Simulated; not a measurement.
# Quasiparticle gap of InP (honeycomb monolayer), part 2 of 2

How far does one-shot GW move the PBEsol gap of InP (honeycomb monolayer)?

PBEsol, then G0W0 on it, plane waves, PAW. Known limits of the many-body steps: not at the basis limit; coarse mesh for a sheet; no spin-orbit coupling.

So far. Step 2 (Bands along the symmetry lines): The gap is indirect, with the least direct gap 0.18 eV higher.

### Step 3. The quasiparticle correction

Now the one-shot GW correction: screening in the RPA, then the self-energy of the levels asked for. This step takes PAW set soft_1 files.

This step: G0W0 on PBEsol, plane waves, PAW; PAW set soft_1.

Input file input.yaml:

```yaml
crystal:
  lattice:
    - [4.1722798442, 0.0, 0.0]
    - [-2.0861399221, 3.6133003367, 0.0]
    - [0.0, 0.0, 24.2]
  atoms:
    - { symbol: In, position: [0.3333333333, 0.6666666667, 0.4901038385] }
    - { symbol: P, position: [0.6666666667, 0.3333333333, 0.5098961615] }
  periodic: [true, true, false]
kpoints:
  mp_grid: { grid: [6, 6, 1] }
hamiltonian:
  xc: pbesol
  pseudopotentials: { kind: paw, paw: { folder: soft_1 }, xc_functional: pbe }
scf:
  occupations: { method: fixed }
  convergence: { dr2_threshold: 1.0e-10 }
gw:
  n_empty_bands: 707
  ecut_chi: 90.0
  qp_bands: [v2, c2]
  qp_kpoints: band_edges
  screening: { model: contour_deformation }
```

Started as:

```console
> dft run input.yaml --threads 8 --pin off --max-ram 17510MiB --backend cpu --events-out ev --progress --plain --runs-dir out
```

Numbers of over 12 decimals in the logs are rounded to 6 here.

The program printed:

```text
[...]
Crystal: 2 atoms, lattice volume = 364.832 Å³
Basis set: ecut = 420 eV, 7035 PW (Γ)
Bands: 13, of which v1, the nominal top of the filled ones, is band 9 counted from 1 (8 counted from 0)
Symmetry: 6 space group operations
[...]
k-points: 7 of 36 (time reversal used)
[...]
SCF iter   1: F=—  HF=-6265.534803 eV  |F-HF|=—  |Δ(HF+E_count)|=         —  Δρ=1.58e-2  dr2=2.31e0  ethr=3.10e-3  ⟨swp⟩=7.6  Hψ=645  notcnv=0  defer=14
[...]
SCF iter  11: F=-6264.893569 eV  HF=-6264.893569 eV  |F-HF|=1.27e-11  |Δ(HF+E_count)|=  4.03e-10  Δρ=7.30e-8  dr2=3.24e-11  ethr=1.00e-12  ⟨swp⟩=12.9  Hψ=791  notcnv=0
SCF 1 converged in 11 iterations: F = -6264.893569 eV  dr2 = 3.24e-11
[...]
NSCF: frozen V_eff on 7 k-points
G₀W₀ screening: q 1/7
[... further progress lines ...]
SCF converged after 11 iterations
Free energy (F): -6264.893569 eV
[...]
Internal energy: -6264.893569 eV  (E = F + TS)
E sigma→0 (E₀):  -6264.893569 eV
Fermi energy:    -5.216368 eV
[...]
--- Band table (eV; the first three rows and the last of 7) ---
  k-point 0: bands = [... 5 lower, -15.4008, -7.2228, -5.3931, -5.3931, -4.0526, -1.5553, -0.2636, -0.2636]
  k-point 1: bands = [... 5 lower, -15.1601, -7.5927, -6.5907, -5.8272, -2.8585, -1.4207 (-1.4208°), -0.3539, 0.1051]
  k-point 2: bands = [... 5 lower, -14.5213, -9.5118, -6.4928, -6.0888, -2.8295, -1.9914, 0.2258, 1.0240]
  k-point 6: bands = [... 5 lower, -13.7726, -10.4893, -8.2214, -5.2164, -3.0543, 0.2111, 0.2982, 1.7178]
  ° read free of the cell's end (the report's vacuum.weakly_bound_levels)
--- G₀W₀: contour deformation, 7 samples at zero and on the imaginary axis and 3 off it, 36 q-points, 707 empty bands' worth ---
  eigenvalues of the whole cell's RPA ε∞ on this k-mesh (on a slab, of 1 + 4πα/V) = 1.1199, 3.7374, 3.7374; static W/v taken at q = 0 is 0.504688
  gw.qp_kpoints: band_edges: 6 of 7 stored k-points solved, in 1 pass; an edge of the gap read off the rows below is read off those points alone
    valence top: of the k-points left out ik 4 came nearest to being solved in a further pass, in band 9 (counted from 1, as in the quasiparticle table): it holds the edge there only if its correction is more favourable than any solved in that band by at least 0.993 eV; those differ by 0.061 eV
    conduction bottom: of the k-points left out ik 4 came nearest to being solved in a further pass, in band 10 (counted from 1, as in the quasiparticle table): it holds the edge there only if its correction is more favourable than any solved in that band by at least 1.622 eV; those differ by 0.124 eV
    ik  band        ε_KS         Σx   Σc(E_QP)       V_xc       Z   E_QP_lin       E_QP  E_QP is
     0     8     -5.3931   -16.7443     1.1786   -15.0061  0.6886    -5.9761    -5.9526  root
     0     9     -5.3931   -16.7443     1.1786   -15.0061  0.6886    -5.9761    -5.9526  root
     0    10     -4.0526    -9.6930    -3.3135   -13.5024  0.7068    -3.5400    -3.5567  root
     0    11     -1.5553    -3.3403    -2.5190    -6.0583  0.7438    -1.3536    -1.3562  root
     1     8     -6.5907   -13.9718     1.8988   -11.4626  0.6377    -7.2300    -7.2012  root
     1     9     -5.8272   -16.3734     1.3213   -14.4816  0.6834    -6.4229    -6.3978  root
     1    10     -2.8585    -8.9551    -3.4505   -12.8644  0.6936    -2.3834    -2.3996  root
     1    11     -1.4207    -4.6689    -3.0482    -8.0157  0.7019    -1.1219    -1.1222  root
     2     8     -6.4928   -16.0195     1.6099   -13.8247  0.6736    -7.1077    -7.0778  root
     2     9     -6.0888   -13.5657     1.7212   -11.2245  0.6502    -6.7462    -6.7088  root
     2    10     -2.8295    -8.2024    -3.5389   -12.2077  0.6941    -2.3468    -2.3631  root
     2    11     -1.9914    -5.9494    -3.4660    -9.7848  0.6969    -1.6129    -1.6220  root
     3     8     -6.7676   -15.9000     1.7355   -13.5771  0.6684    -7.3868    -7.3549  root
     3     9     -5.5816   -13.9866     1.4856   -11.8952  0.6597    -6.2183    -6.1873  root
     3    10     -3.1772    -7.5954    -3.2850   -11.2880  0.6984    -2.7580    -2.7695  root
     3    11     -2.4708    -6.3229    -3.4816   -10.2130  0.7118    -2.0503    -2.0623  root
     5     8     -7.5084   -15.3453     1.9903   -12.7846  0.6465    -8.1117    -8.0788  root
     5     9     -5.5602   -13.9061     1.4797   -11.8159  0.6603    -6.2023    -6.1707  root
     5    10     -2.8490    -6.8669    -3.3052   -10.5492  0.6929    -2.4620    -2.4718  root
     5    11     -1.2472    -7.4419    -3.9850   -11.8927  0.6993    -0.7528    -0.7813  root
     6     8     -8.2214   -15.0138     2.3766   -12.0822  0.6239    -8.8043    -8.7764  root
     6     9     -5.2164   -14.3311     1.3855   -12.3449  0.6629    -5.8466    -5.8170  root
     6    10     -3.0543    -6.3779    -3.3007   -10.0509  0.6999    -2.6725    -2.6821  root
     6    11      0.2111    -3.7259    -3.4172    -7.3907  0.7325     0.4674     0.4587  root
```

Elapsed: 5.5 min, on 8 threads of Arm Neoverse V1, shared host; peak memory 14 GiB; 42 min of CPU time.

Numbers from this step:

```yaml
bands_summed: 716
plane_waves_in_the_screening_matrix: 739
q_points_in_the_mesh: 36
g0w0_gap_on_the_mesh: 2.260 eV
k_of_the_valence_top: 0.3333, 0.3333, 0
k_of_the_conduction_bottom: 0, 0, 0
starting_gap_on_the_mesh: 1.164 eV
z_at_the_valence_top: 0.6629
z_at_the_conduction_bottom: 0.7068
least_direct_g0w0_gap_on_the_computed_points: 2.396 eV
```

The gap on the mesh goes from 1.16 eV to 2.26 eV, a correction of +1.10 eV. Between the two edge states, bare exchange in place of the xc potential would open the gap by 5.80 eV, and correlation takes back 4.70 eV.

Limits: finite bands, cutoff and mesh; coarse mesh for a sheet; no spin-orbit coupling. v1 is the top filled band, c1 the lowest empty one. Levels before and after the correction, in eV, zero at the valence-band top of each column:

```
           conduction bottom  valence top
Kohn-Sham               1.16         0.00
     G0W0               2.26         0.00
```

```csv
,level,occupation,energy (eV)
Kohn-Sham,Γ v2-v1,2,-0.177
Kohn-Sham,Γ c1,0,1.164
Kohn-Sham,Γ c2,0,3.661
Kohn-Sham,(0.333 0.333 0) v2,2,-3.005
Kohn-Sham,(0.333 0.333 0) v1,2,0.000
Kohn-Sham,(0.333 0.333 0) c1,0,2.162
Kohn-Sham,(0.333 0.333 0) c2,0,5.427
G0W0,Γ v2-v1,2,-0.136
G0W0,Γ c1,0,2.260
G0W0,Γ c2,0,4.461
G0W0,(0.333 0.333 0) v2,2,-2.959
G0W0,(0.333 0.333 0) v1,2,0.000
G0W0,(0.333 0.333 0) c1,0,3.135
G0W0,(0.333 0.333 0) c2,0,6.276
```

How the two edges are built up, in eV (the quasiparticle level is the starting level plus Σx plus Σc less Vxc):

```
 run               edge  start      Σx     Σc     Vxc     Z     QP
G0W0        valence top  -5.22  -14.33   1.39  -12.34  0.66  -5.82
G0W0  conduction bottom  -4.05   -9.69  -3.31  -13.50  0.71  -3.56
```

### Step 4. Spin-orbit coupling

Spin-orbit coupling can split or shift the edges; a non-collinear run measures by how much.

This step: DFT, PBEsol with spin-orbit coupling, plane waves, PAW; PAW set soft_1.

Input file input.yaml:

```yaml
crystal:
  lattice:
    - [4.1722798442, 0.0, 0.0]
    - [-2.0861399221, 3.6133003367, 0.0]
    - [0.0, 0.0, 24.2]
  atoms:
    - { symbol: In, position: [0.3333333333, 0.6666666667, 0.4901038385] }
    - { symbol: P, position: [0.6666666667, 0.3333333333, 0.5098961615] }
  periodic: [true, true, false]
kpoints:
  mp_grid: { grid: [6, 6, 1] }
  band_path:
    path:
      - [0, 0, 0]
      - [0.5, 0, 0]
      - [0.3333333333333, 0.3333333333333, 0]
      - [0, 0, 0]
    npoints: 10
hamiltonian:
  xc: pbesol
  pseudopotentials: { kind: paw_fr, paw: { folder: soft_1 }, xc_functional: pbe }
scf:
  occupations: { method: fermi_dirac, width: 0.02 }
  n_extra_bands: 8
magnetization:
  noncollinear: true
  spin_orbit: true
output:
  eigenvalues: true
```

The program printed:

```text
[...]
non-collinear run that drives no moment, with spin-orbit: no starting moment large enough to seed its density (crystal.atoms[].spin), no starting occupations that ask for one, no magnetisation constraint and no magnetic field, so the semilocal B_xc is pinned to zero
Crystal: 2 atoms, lattice volume = 364.832 Å³
Basis set: ecut = 420 eV, 7035 PW (Γ)
Bands: 26, of which v1, the nominal top of the filled ones, is band 18 counted from 1 (17 counted from 0)
Symmetry: 6 space group operations + 6 with time reversal
[...]
k-points: 7 of 36 (time reversal used)
Projection manifold: j_resolved (fully-relativistic pseudo-atomic orbitals)
[...]
SCF iter   1: F=—  HF=-6267.406650 eV  |F-HF|=—  |Δ(HF+E_count)|=         —  Δρ=1.58e-2  dr2=2.30e0  dr2_m=0.00e0 (ungated)  ethr=3.10e-3  |M|=0.00e0 ∫|m|=0.00e0 μB  |m|>n=0.0e0 m-floor=0.0e0 τ_xc=0.0e0  β_m=0.30  ⟨swp⟩=15.4  Hψ=1859  notcnv=0
[...]
SCF iter   9: F=-6266.774152 eV  HF=-6266.774152 eV  |F-HF|=1.13e-9  |Δ(HF+E_count)|=   4.07e-8  Δρ=9.98e-7  dr2=3.21e-9  dr2_m=0.00e0 (ungated)  ethr=5.56e-10  |M|=0.00e0 ∫|m|=0.00e0 μB  |m|>n=0.0e0 m-floor=0.0e0 τ_xc=0.0e0  ⟨swp⟩=21.0  Hψ=1305  notcnv=0
SCF 1 converged in 9 iterations: F = -6266.774152 eV  dr2 = 3.21e-9
[...]
SCF converged after 9 iterations
Magnetization: |M| = 0.0000 μB,  M = (+0.0000, +0.0000, +0.0000) μB
Absolute magnetization: 0.0000 μB (∫|m|)
  site 0: m = (+0.0000, +0.0000, +0.0000) μB, |m| = 0.0000 μB  (R = 1.01 Å)
  site 1: m = (+0.0000, +0.0000, +0.0000) μB, |m| = 0.0000 μB  (R = 1.01 Å)
Free energy (F): -6266.774152 eV
[...]
Internal energy: -6266.774152 eV  (E = F + TS)
E sigma→0 (E₀):  -6266.774152 eV
Fermi energy:    -4.626888 eV
[...]
--- Band table (eV; the first three rows and the last of 7) ---
  k-point 0: bands = [... 14 lower, -5.4562, -5.4562, -5.3417, -5.3417, -4.0512, -4.0512, -1.5578 (-1.5580°), -1.5578 (-1.5580°), ... 4 higher]
  k-point 1: bands = [... 14 lower, -6.6316, -6.5640, -5.8354, -5.8261, -2.8686, -2.8505, -1.4452 (-1.4452°), -1.4075 (-1.4075°), ... 4 higher]
  k-point 2: bands = [... 14 lower, -6.5050, -6.5029, -6.1007, -6.0756, -2.8406, -2.8237, -1.9980, -1.9904, ... 4 higher]
  k-point 6: bands = [... 14 lower, -8.2886, -8.1662, -5.2291, -5.2087, -3.0669, -3.0561, 0.2019, 0.2239, ... 4 higher]
  ° read free of the cell's end (the report's vacuum.weakly_bound_levels)
```

The job ended after 9.4 s (8 threads; peak memory 1.3 GiB).

This step gave:

* filled bands: 18
* gap: 1.157 eV
* valence top at: K
* conduction bottom at: Γ
* least direct gap: 1.290 eV
* cell height: 24.2 Å
* thickness between outer atoms: 0.4790 Å
* ionisation potential (top face): 5.678 eV
* electron affinity (top face): 4.521 eV

The gap stands −0.01 eV against PBEsol.

With spin-orbit coupling the PBEsol gap goes from 1.164 eV to 1.157 eV, a change of −0.006 eV, read at the same corners and edge points and on the mesh. Added to the G0W0 gap, 2.260 eV, it gives 2.254 eV.

### Step 5. Results

- PBEsol gap: 1.16 eV, indirect
- G0W0 gap on the mesh: 2.26 eV, from k = (0.333, 0.333, 0.000) to k = Γ
- with the spin-orbit change: 2.25 eV
- GW settings: 6×6×1 mesh, 707 empty bands, screening to 90 eV, PAW set soft_1 files
- known limits: not at the basis limit; coarse mesh for a sheet

The correction moves the gap on the mesh from 1.16 eV to 2.26 eV (+1.10 eV): the valence edge shifts by −0.60 eV and the conduction edge by +0.50 eV on the run's own scale; in a sheet such absolute shifts are far from their band limit. Z is 0.66 and 0.71 at the edges. The GW step took 5.5 min, about 173 times the 1.9 s of the PBEsol step. Bands and cutoff are finite, so the gap is not at the basis limit. The miss can reach some tenths of an eV and take either sign; the mesh is an error of its own. The mesh in the plane is coarse for a sheet; gap and any exciton binding can still move on denser ones.

[Paths, hosts, dates, memory and timing lines, banners, echoed tables and standing remarks are left out of the program output.]

[Logs are printed without paths, hosts, clocks, repeated set-up lines and the standing remarks that a program may print on its own settings, such as how far it seeks lower states.]

[Runs of the session that timed out or met a known fault of the program may be left out.]

[Cells called generated may have been cut or substituted from an entry of the Crystallography Open Database or the Materials Project.]

[Hosts, paths, dates, database ids (printed as entryN), source tags and the programs' standing remarks are cut or masked in the printed files.]
